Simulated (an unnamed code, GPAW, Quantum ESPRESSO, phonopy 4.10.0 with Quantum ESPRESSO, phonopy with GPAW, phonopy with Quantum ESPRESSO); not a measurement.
**LiZnBr3 (Pm-3m): converging finite-displacement phonons**

Wanted: convergence of finite-displacement phonons of LiZnBr3 (Pm-3m).

Program: Quantum ESPRESSO 7.5. Level of theory: DFT PBE, scalar-relativistic, plane waves, JTH PAW pseudopotentials (first level). Results are calculated unless marked as measured.

The structure was built from a prototype and need not be the compound's stable phase.

**1. The starting structure**

Symmetry: Pm-3m, No. 221, cubic system. Conventional cell: a = 5.292 Å, b = 5.292 Å, c = 5.292 Å, α = 90.00°, β = 90.00°, γ = 90.00°. Nearest to Li lie 12 Br at 3.74 Å. Nearest to Zn lie 6 Br at 2.65 Å. Nearest to Br lie 2 Zn at 2.65 Å. Farther neighbours and most contacts between anions are not listed.

As a file:

```cif
data_structure
_symmetry_space_group_name_H-M 'P 1'
_symmetry_Int_Tables_number 1
_cell_length_a 5.2920
_cell_length_b 5.2920
_cell_length_c 5.2920
_cell_angle_alpha 90.000
_cell_angle_beta 90.000
_cell_angle_gamma 90.000
_cell_volume 148.20
loop_
_atom_site_label
_atom_site_type_symbol
_atom_site_fract_x
_atom_site_fract_y
_atom_site_fract_z
_atom_site_occupancy
Li1 Li 0.00000 0.00000 0.00000 1
Zn2 Zn 0.50000 0.50000 0.50000 1
Br3 Br 0.50000 0.50000 0.00000 1
Br4 Br 0.50000 0.00000 0.50000 1
Br5 Br 0.00000 0.50000 0.50000 1
```

**2. A first look**

A cheap run with smearing and empty bands tells whether the crystal has a gap, which sets the smearing width and the k meshes later on.

This step: DFT PBE, scalar-relativistic, plane waves, PAW; PAW set soft_1 (unnamed code).

File input.yaml:

```yaml
crystal:
  lattice:
    - [5.292, 0.0, 0.0]
    - [0.0, 5.292, 0.0]
    - [0.0, 0.0, 5.292]
  atoms:
    - { symbol: Li, position: [0.0, 0.0, 0.0] }
    - { symbol: Zn, position: [0.5, 0.5, 0.5] }
    - { symbol: Br, position: [0.5, 0.5, 0.0] }
    - { symbol: Br, position: [0.5, 0.0, 0.5] }
    - { symbol: Br, position: [0.0, 0.5, 0.5] }
kpoints:
  mp_grid: { grid: [4, 4, 4] }
hamiltonian:
  xc: pbe
  pseudopotentials: { kind: paw, paw: { folder: soft_1 } }
scf:
  occupations: { method: gaussian, width: 0.1 }
output:
  forces: true
  stress: true
  eigenvalues: true
```

The run is started by

```bash
dft run input.yaml --threads 4 --pin off --max-ram 9216MiB --backend cpu --events-out ev --progress --plain --runs-dir out
```

Numbers of over 12 decimals in the logs are rounded to 6 here.

Log:

```text
Engine: dft, aarch64-unknown-linux-gnu
Pseudopotentials: kind: paw
Pseudopotential: Li, paw, valence charge 3, recommended cutoff 420 eV (normal), soft_1/Li.paw
Pseudopotential: Zn, paw, valence charge 12, recommended cutoff 420 eV (normal), soft_1/Zn.paw
Pseudopotential: Br, paw, valence charge 7, recommended cutoff 420 eV (normal), soft_1/Br.paw
Functional definition: PBE
  parameter kappa = 0.804
  parameter beta = 0.066725
  exchange = pbe_x(kappa = kappa, mu = beta*pi^2/3)
  correlation = pbe_c(beta = beta)
Crystal: 5 atoms, lattice volume = 148.204 Å³
Basis set: ecut = 420 eV, 2945 PW (Γ), exchange–correlation on 72×72×72 points (8 copies of the dense FFT grid, shifted against one another)
Bands: 23, of which v1, the nominal top of the filled ones, is band 18 counted from 1 (17 counted from 0)
Symmetry: 48 space group operations
Space group: Pm-3m (ITA 221), of the structure as read, at distance tolerance 5.3e-5 Å
[...]
--- Forces (eV/Å), atoms counted from 1 ---
  atom   1  Li    -0.00000000     0.00000000    -0.00000000
  atom   2  Zn     0.00000000    -0.00000000     0.00000000
  atom   3  Br    -0.00000000     0.00000000    -0.00000000
  atom   4  Br    -0.00000000     0.00000000    -0.00000000
  atom   5  Br     0.00000000     0.00000000     0.00000000
  max |Σ_I F_I| component: 2.43e-29 eV/Å
--- Stress (GPa, compression-positive) ---
       -1.124485       0.000000       0.000000
        0.000000      -1.124485      -0.000000
        0.000000      -0.000000      -1.124485
  P = ⅓ Tr σ = -1.1245 GPa (-11.245 kbar)
--- Band table (eV; the first three rows and the last of 10) ---
  k-point 0: bands = [... 14 lower, 0.9879, 1.2108, 1.2108, 1.2108, 1.9276, 4.9106, 8.9786, 8.9786, ... 1 higher]
  k-point 1: bands = [... 14 lower, 0.8388, 0.8789, 1.1517, 1.1517, 3.3838, 5.5361, 7.9760, 8.7648, ... 1 higher]
  k-point 2: bands = [... 14 lower, 0.6159, 0.7763, 1.1483, 1.1483, 5.0035, 6.6305, 6.7359, 8.4927, ... 1 higher]
  k-point 9: bands = [... 14 lower, 1.4735, 1.7862, 1.7862, 1.7862, 5.5608, 7.0359, 7.0359, 7.0359, ... 1 higher]
[key lines of the parts left out:]
SCF converged after 9 iterations
Free energy (F): -11877.350846 eV
Fermi energy:    1.910039 eV
```

It took 1.6 s on 4 threads of Arm Neoverse N1, shared host; peak memory 0.42 GiB.

Numbers from this step:

```yaml
pressure: -1.124 GPa
volume_per_atom: 29.64 Å³
gap_on_the_k_mesh: 0.1415 eV
```

A gap of 0.14 eV on this mesh is too small to trust, so smearing is kept; the start stands at -1.1 GPa.

**3. The level's own cell, Quantum ESPRESSO PBE**

A level has its own equilibrium cell, which is sought here; levels that aren't relaxed below take the first one's cell. Plane waves with JTH PAW potentials: the basis doesn't move with the atoms and converges with the cutoff.

This step: DFT PBE, scalar-relativistic, plane waves, JTH PAW pseudopotentials (Quantum ESPRESSO 7.5).

File relax.py:

```python
import os
import numpy as np
from ase.io import read, write
from ase.calculators.espresso import Espresso, EspressoProfile
from ase.constraints import FixSymmetry
from ase.optimize import BFGS
from ase.filters import FrechetCellFilter

def calculator(label):
    return Espresso(profile=EspressoProfile(command='mpirun -n 4 pw.x -nk 4', pseudo_dir=os.path.abspath('pseudo')), directory=label,
                    pseudopotentials={'Li': 'Li.upf', 'Zn': 'Zn.upf', 'Br': 'Br.upf'}, kpts=(6, 6, 6),
                    input_data=dict(ecutwfc=68.0, ecutrho=340.0, occupations='smearing', smearing='fd', degauss=0.00735, conv_thr=1e-10,
                                    mixing_beta=0.7, electron_maxstep=200, tprnfor=True, tstress=True))

atoms = read('POSCAR')
atoms.set_constraint(FixSymmetry(atoms, symprec=1e-3))
atoms.calc = calculator('relax')
opt = BFGS(FrechetCellFilter(atoms), trajectory='relax.traj')
if not opt.run(fmax=0.002, steps=80):
    raise RuntimeError('relaxation not converged')
print('cell', atoms.cell.cellpar().round(4), 'volume per atom', round(atoms.get_volume() / len(atoms), 4))
```

File POSCAR:

```
Li Zn Br
 1.0000000000000000
     5.2919999999999998    0.0000000000000000    0.0000000000000000
     0.0000000000000000    5.2919999999999998    0.0000000000000000
     0.0000000000000000    0.0000000000000000    5.2919999999999998
 Li  Zn  Br 
   1   1   3
Direct
  0.0000000000000000  0.0000000000000000  0.0000000000000000
  0.5000000000000000  0.5000000000000000  0.5000000000000000
  0.5000000000000000  0.5000000000000000  0.0000000000000000
  0.5000000000000000  0.0000000000000000  0.5000000000000000
  0.0000000000000000  0.5000000000000000  0.5000000000000000
```

The run is started by

```bash
python relax.py
```

Log:

```text
[clock times left out]
Step          Energy          fmax
BFGS:    0   -11868.239011        0.213310
BFGS:    1   -11868.240987        0.206564
BFGS:    2   -11868.258129        0.076468
BFGS:    3   -11868.261182        0.004277
BFGS:    4   -11868.261202        0.000756
cell [ 5.2158  5.2158  5.2158 90.     90.     90.    ] volume per atom 28.3794
```

Hardware: 4 MPI ranks.

Relaxation path:

```tsv
step	energy less that of the first step (eV)	volume (Å³)
1	0.0000	148.20
2	-0.0020	147.93
3	-0.0191	139.88
4	-0.0222	142.01
5	-0.0222	141.90
```

```tsv
conventional cell, symmetrised	before	after	change
a (Å)	5.292	5.216	-1.4 %
b (Å)	5.292	5.216	-1.4 %
c (Å)	5.292	5.216	-1.4 %
volume (Å³/atom)	29.64	28.38	-4.3 %
```

Final coordinates:

```xyz
5
Lattice="5.2158 0.0000 0.0000 0.0000 5.2158 0.0000 0.0000 0.0000 5.2158" Properties=species:S:1:pos:R:3 pbc="T T T"
Li    0.0000    0.0000    0.0000
Zn    2.6079    2.6079    2.6079
Br    2.6079    2.6079    0.0000
Br    2.6079    0.0000    2.6079
Br    0.0000    2.6079    2.6079
```

Worked out from the results:

```yaml
volume_per_atom: 28.38 Å³
```

The cutoff is raised for this step, since the stress converges more slowly than the forces and a low one would shrink the cell.

**4. Forces on displaced atoms, Quantum ESPRESSO PBE (own cell)**

At the zone centre all cells move alike, so single atoms of the unit cell are moved, by 0.02 Å along the few directions that symmetry leaves unlike. A plane-wave run of another program serves as the yardstick of the series.

File forces.py:

```python
import os
import numpy as np
from ase.io import read, write
from ase.calculators.espresso import Espresso, EspressoProfile
from glob import glob

def calculator(label):
    return Espresso(profile=EspressoProfile(command='mpirun -n 4 pw.x -nk 4', pseudo_dir=os.path.abspath('pseudo')), directory=label,
                    pseudopotentials={'Li': 'Li.upf', 'Zn': 'Zn.upf', 'Br': 'Br.upf'}, kpts=(6, 6, 6),
                    input_data=dict(ecutwfc=50.0, ecutrho=250.0, occupations='smearing', smearing='fd', degauss=0.00735, conv_thr=1e-10,
                                    mixing_beta=0.7, electron_maxstep=200, tprnfor=True, tstress=False))

forces = []
for name in sorted(glob('POSCAR-*')):
    atoms = read(name, format='vasp')
    atoms.calc = calculator(name.replace('POSCAR', 'disp'))
    forces.append(atoms.get_forces())
    print(name, 'energy', round(atoms.get_potential_energy(), 6), 'eV  largest force', round(float(abs(forces[-1]).max()), 5), 'eV/A', flush=True)
np.save('forces.npy', np.array(forces))
```

File POSCAR:

```
Li Zn Br
 1.0000000000000000
     5.2158419999999994    0.0000000000000000    0.0000000000000000
     0.0000000000000000    5.2158419999999994    0.0000000000000000
     0.0000000000000000    0.0000000000000000    5.2158419999999994
 Li  Zn  Br 
   1   1   3
Direct
  0.0000000000000000  0.0000000000000000  0.0000000000000000
  0.5000000000000000  0.5000000000000000  0.5000000000000000
  0.5000000000000000  0.5000000000000000  0.0000000000000000
  0.5000000000000000  0.0000000000000000  0.5000000000000000
  0.0000000000000000  0.5000000000000000  0.5000000000000000
```

File displace.py:

```python
import phonopy
from phonopy.interface.calculator import read_crystal_structure, write_supercells_with_displacements

cell, info = read_crystal_structure('POSCAR', interface_mode='vasp')
ph = phonopy.Phonopy(cell, supercell_matrix=[1, 1, 1], primitive_matrix='P')
ph.generate_displacements(distance=0.02)
write_supercells_with_displacements('vasp', ph.supercell, ph.supercells_with_displacements)
ph.save('phonopy_disp.yaml')
print(len(ph.supercells_with_displacements), 'displaced supercells of', len(ph.supercell), 'atoms')
```

The run is started by

```bash
python displace.py
python forces.py
```

Log:

```text
POSCAR-001 energy -11868.259998 eV  largest force 0.01489 eV/A
POSCAR-002 energy -11868.259777 eV  largest force 0.03231 eV/A
POSCAR-003 energy -11868.259374 eV  largest force 0.06612 eV/A
```

The largest force components lie between 0.015 and 0.066 eV/Å. The forces are taken at 50 Ry, well under the cutoff of the relaxation, so they carry a larger basis error.

**5. Force constants by phonopy, Quantum ESPRESSO PBE (own cell)**

Forces over shifts give the constants, symmetry fills in the rest, and the drift of the forces is removed so that the acoustic modes vanish at Γ.

File phonons.py:

```python
import numpy as np
import phonopy

ph = phonopy.load('phonopy_disp.yaml', produce_fc=False, is_nac=False)
f = np.load('forces.npy')
ph.forces = f - f.mean(axis=1, keepdims=True)
ph.produce_force_constants()
ph.symmetrize_force_constants()
ph.run_qpoints([[0, 0, 0]])
print('THz', np.round(ph.qpoints.frequencies[0], 3))
ph.set_irreps([0, 0, 0], degeneracy_tolerance=0.05)
ph.show_irreps()
```

The run is started by

```bash
python phonons.py
```

Log:

```text
THz [-5.325 -5.325 -5.325 -0.838 -0.838 -0.838 -0.653 -0.653 -0.653 -0.
 -0.     0.     4.381  4.381  4.381]

-------------------------------
  Irreducible representations
-------------------------------
q-point: [0. 0. 0.]
Point group: m-3m
Point group at q-point: m-3m

Original rotation matrices:

     1         2         3         4         5         6
 --------  --------  --------  --------  --------  --------
  1  0  0  -1  0  0   0 -1  0   0  1  0  -1  0  0   1  0  0
  0  1  0   0 -1  0   1  0  0  -1  0  0   0 -1  0   0  1  0
  0  0  1   0  0 -1   0  0  1   0  0 -1   0  0  1   0  0 -1

     7         8         9        10        11        12
 --------  --------  --------  --------  --------  --------
  0  1  0   0 -1  0   1  0  0  -1  0  0   0 -1  0   0  1  0
 -1  0  0   1  0  0   0 -1  0   0  1  0  -1  0  0   1  0  0
  0  0  1   0  0 -1   0  0 -1   0  0  1   0  0 -1   0  0  1

    13        14        15        16        17        18
 --------  --------  --------  --------  --------  --------
 -1  0  0   1  0  0   0  1  0   0 -1  0   0  0  1   0  0 -1
  0  1  0   0 -1  0   1  0  0  -1  0  0   1  0  0  -1  0  0
  0  0 -1   0  0  1   0  0 -1   0  0  1   0  1  0   0 -1  0

    19        20        21        22        23        24
 --------  --------  --------  --------  --------  --------
  0  0  1   0  0 -1   0  0  1   0  0 -1   0  0  1   0  0 -1
  0 -1  0   0  1  0  -1  0  0   1  0  0   0  1  0   0 -1  0
  1  0  0  -1  0  0   0 -1  0   0  1  0  -1  0  0   1  0  0

    25        26        27        28        29        30
 --------  --------  --------  --------  --------  --------
  0  0 -1   0  0  1   0  0 -1   0  0  1   0  0 -1   0  0  1
  1  0  0  -1  0  0   0 -1  0   0  1  0  -1  0  0   1  0  0
  0 -1  0   0  1  0  -1  0  0   1  0  0   0  1  0   0 -1  0

    31        32        33        34        35        36
 --------  --------  --------  --------  --------  --------
  0  0 -1   0  0  1   0  1  0   0 -1  0   1  0  0  -1  0  0
[...]
37        38        39        40        41        42
 --------  --------  --------  --------  --------  --------
[...]
43        44        45        46        47        48
 --------  --------  --------  --------  --------  --------
[...]
Transformation matrix:

 1.000  0.000  0.000
 0.000  1.000  0.000
 0.000  0.000  1.000

Rotation matrices after transformation matrix:

     E         i        C4        S4       C4^2       sgh
 --------  --------  --------  --------  --------  --------
[...]
C4        S4       C4^2       sgh       C2        sgd
 --------  --------  --------  --------  --------  --------
[...]
C4^2       sgh       C2        sgd       C3        S6
 --------  --------  --------  --------  --------  --------
[...]
C2        sgd       C3        S6        C4        S4
 --------  --------  --------  --------  --------  --------
[...]
C3        S6        C2        sgd       C3        S6
 --------  --------  --------  --------  --------  --------
[...]
C4        S4        C3        S6        C4        S4
 --------  --------  --------  --------  --------  --------
[...]
0  1  0   0 -1  0   0  0  1   0  0 -1   0  0  1   0  0 -1
  1  0  0  -1  0  0   1  0  0  -1  0  0   0 -1  0   0  1  0

    C3        S6        C2        sgd       C3        S6
 --------  --------  --------  --------  --------  --------
  0 -1  0   0  1  0  -1  0  0   1  0  0   0 -1  0   0  1  0
  0  0  1   0  0 -1   0  0  1   0  0 -1   0  0 -1   0  0  1
 -1  0  0   1  0  0   0  1  0   0 -1  0   1  0  0  -1  0  0

    C2        sgd       C3        S6        C4        S4
 --------  --------  --------  --------  --------  --------
 -1  0  0   1  0  0   0  1  0   0 -1  0   1  0  0  -1  0  0
  0  0 -1   0  0  1   0  0 -1   0  0  1   0  0 -1   0  0  1
  0 -1  0   0  1  0  -1  0  0   1  0  0   0  1  0   0 -1  0

Character table:

  1 (  -5.325): T1u
    ( 3,   0.0) ( 3, 180.0) ( 1,   0.0) ( 1, 180.0) ( 1, 180.0) ( 1,   0.0)
    ( 1,   0.0) ( 1, 180.0) ( 1, 180.0) ( 1,   0.0) ( 1, 180.0) ( 1,   0.0)
    ( 1, 180.0) ( 1,   0.0) ( 1, 180.0) ( 1,   0.0) ( 0,   0.0) ( 0,   0.0)
    ( 1, 180.0) ( 1,   0.0) ( 0,   0.0) ( 0,   0.0) ( 1,   0.0) ( 1, 180.0)
    ( 0,   0.0) ( 0,   0.0) ( 1, 180.0) ( 1,   0.0) ( 0,   0.0) ( 0,   0.0)
    ( 1,   0.0) ( 1, 180.0) ( 0,   0.0) ( 0,   0.0) ( 1,   0.0) ( 1, 180.0)
    ( 0,   0.0) ( 0,   0.0) ( 1, 180.0) ( 1,   0.0) ( 0,   0.0) ( 0,   0.0)
    ( 1, 180.0) ( 1,   0.0) ( 0,   0.0) ( 0,   0.0) ( 1,   0.0) ( 1, 180.0)

  4 (  -0.838): T2u
    ( 3,   0.0) ( 3, 180.0) ( 1, 180.0) ( 1,   0.0) ( 1, 180.0) ( 1,   0.0)
    ( 1, 180.0) ( 1,   0.0) ( 1, 180.0) ( 1,   0.0) ( 1,   0.0) ( 1, 180.0)
    ( 1, 180.0) ( 1,   0.0) ( 1,   0.0) ( 1, 180.0) ( 0,   0.0) ( 0,   0.0)
    ( 1,   0.0) ( 1, 180.0) ( 0,   0.0) ( 0,   0.0) ( 1, 180.0) ( 1,   0.0)
    ( 0,   0.0) ( 0,   0.0) ( 1,   0.0) ( 1, 180.0) ( 0,   0.0) ( 0,   0.0)
    ( 1, 180.0) ( 1,   0.0) ( 0,   0.0) ( 0,   0.0) ( 1, 180.0) ( 1,   0.0)
    ( 0,   0.0) ( 0,   0.0) ( 1,   0.0) ( 1, 180.0) ( 0,   0.0) ( 0,   0.0)
    ( 1,   0.0) ( 1, 180.0) ( 0,   0.0) ( 0,   0.0) ( 1, 180.0) ( 1,   0.0)

  7 (  -0.653): T1u
[...]
10 (  -0.000): T1u
[...]
13 (   4.381): T1u
    ( 3,   0.0) ( 3, 180.0) ( 1,   0.0) ( 1, 180.0) ( 1, 180.0) ( 1,   0.0)
    ( 1,   0.0) ( 1, 180.0) ( 1, 180.0) ( 1,   0.0) ( 1, 180.0) ( 1,   0.0)
    ( 1, 180.0) ( 1,   0.0) ( 1, 180.0) ( 1,   0.0) ( 0,   0.0) ( 0,   0.0)
    ( 1, 180.0) ( 1,   0.0) ( 0,   0.0) ( 0,   0.0) ( 1,   0.0) ( 1, 180.0)
    ( 0,   0.0) ( 0,   0.0) ( 1, 180.0) ( 1,   0.0) ( 0,   0.0) ( 0,   0.0)
    ( 1,   0.0) ( 1, 180.0) ( 0,   0.0) ( 0,   0.0) ( 1,   0.0) ( 1, 180.0)
    ( 0,   0.0) ( 0,   0.0) ( 1, 180.0) ( 1,   0.0) ( 0,   0.0) ( 0,   0.0)
    ( 1, 180.0) ( 1,   0.0) ( 0,   0.0) ( 0,   0.0) ( 1,   0.0) ( 1, 180.0)
```

Worked out from the results:

```yaml
highest_optical_zone_centre_mode_no_lo_to_term: 146.1 cm⁻¹
lowest_optical_zone_centre_mode: -177.6 cm⁻¹
```

No LO-TO term; unit eigenvectors of the mass-weighted matrix. Modes at Γ, with each element's share of the kinetic energy (negative means imaginary):

```tsv
mode	frequency (cm⁻¹)	symmetry	Li %	Zn %	Br %
1	-177.6	T1u	95	0	5
2	-177.6	T1u	95	0	5
3	-177.6	T1u	95	0	5
4	-28.0	T2u	0	0	100
5	-28.0	T2u	0	0	100
6	-28.0	T2u	0	0	100
7	-21.8	T1u	3	67	30
8	-21.8	T1u	3	67	30
9	-21.8	T1u	3	67	30
10	0.0	T1u	2	21	77
11	0.0	T1u	2	21	77
12	0.0	T1u	2	21	77
13	146.1	T1u	1	11	88
14	146.1	T1u	1	11	88
15	146.1	T1u	1	11	88
```

Displacements in mode 1 (-177.6 cm⁻¹), the largest set to 1:
```
Li1  0.00  1.00 -0.28
Zn2  0.00  0.01  0.00
Br3  0.00 -0.05  0.00
Br4  0.00  0.00  0.01
Br5  0.00 -0.05  0.01
```

Displacements in mode 5 (-28.0 cm⁻¹), the largest set to 1:
```
Li1  0.00  0.00  0.00
Zn2  0.00  0.00  0.00
Br3  0.11 -0.38  0.00
Br4 -0.11  0.00  1.00
Br5  0.00  0.38 -1.00
```

The lowest optical mode at Γ is imaginary, 178i cm⁻¹.

**6. Forces on displaced atoms, shift 0.02 Å**

A small shift can drown in the noise of the forces and a large one picks up anharmonic terms, so the shift is scanned. Plane waves don't move with the atoms and converge with the cutoff; the PAW setups add fixed atomic parts.

This step: DFT PBE, scalar-relativistic, plane waves, GPAW PAW setups (GPAW 26.7.0).

File forces.py:

```python
import os
import numpy as np
from ase.io import read, write
from gpaw import GPAW, PW, FermiDirac
from glob import glob
from ase.parallel import parprint, world

def calculator(label):
    return GPAW(mode=PW(650), xc='PBE', kpts={'size': (6, 6, 6), 'gamma': True}, occupations=FermiDirac(0.1),
                convergence={'forces': 1e-4, 'density': 1e-7}, maxiter=200, txt=label + '.txt')

forces = []
for name in sorted(glob('POSCAR-*')):
    atoms = read(name, format='vasp')
    atoms.calc = calculator(name.replace('POSCAR', 'disp'))
    forces.append(atoms.get_forces())
    parprint(name, 'energy', round(atoms.get_potential_energy(), 6), 'eV  largest force', round(float(abs(forces[-1]).max()), 5), 'eV/A', flush=True)
if world.rank == 0:
    np.save('forces.npy', np.array(forces))
```

POSCAR is that of step 4.

displace.py is that of step 4.

The run is started by

```bash
python displace.py
mpirun -n 4 gpaw python forces.py
```

Log:

```text
POSCAR-001 energy -12.026279 eV  largest force 0.01523 eV/A
POSCAR-002 energy -12.025979 eV  largest force 0.03488 eV/A
POSCAR-003 energy -12.025662 eV  largest force 0.06482 eV/A
```

The largest force components lie between 0.015 and 0.065 eV/Å.

(Continued in part 2 of 3.)

[Host names and launcher messages were left out of these logs when they were recorded.]

[Logs are printed without paths, hosts, clocks, repeated set-up lines and the standing remarks that a program may print on its own settings, such as how far it seeks lower states.]

[Hosts, paths, dates, database ids (printed as entryN), source tags and the programs' standing remarks are cut or masked in the printed files.]
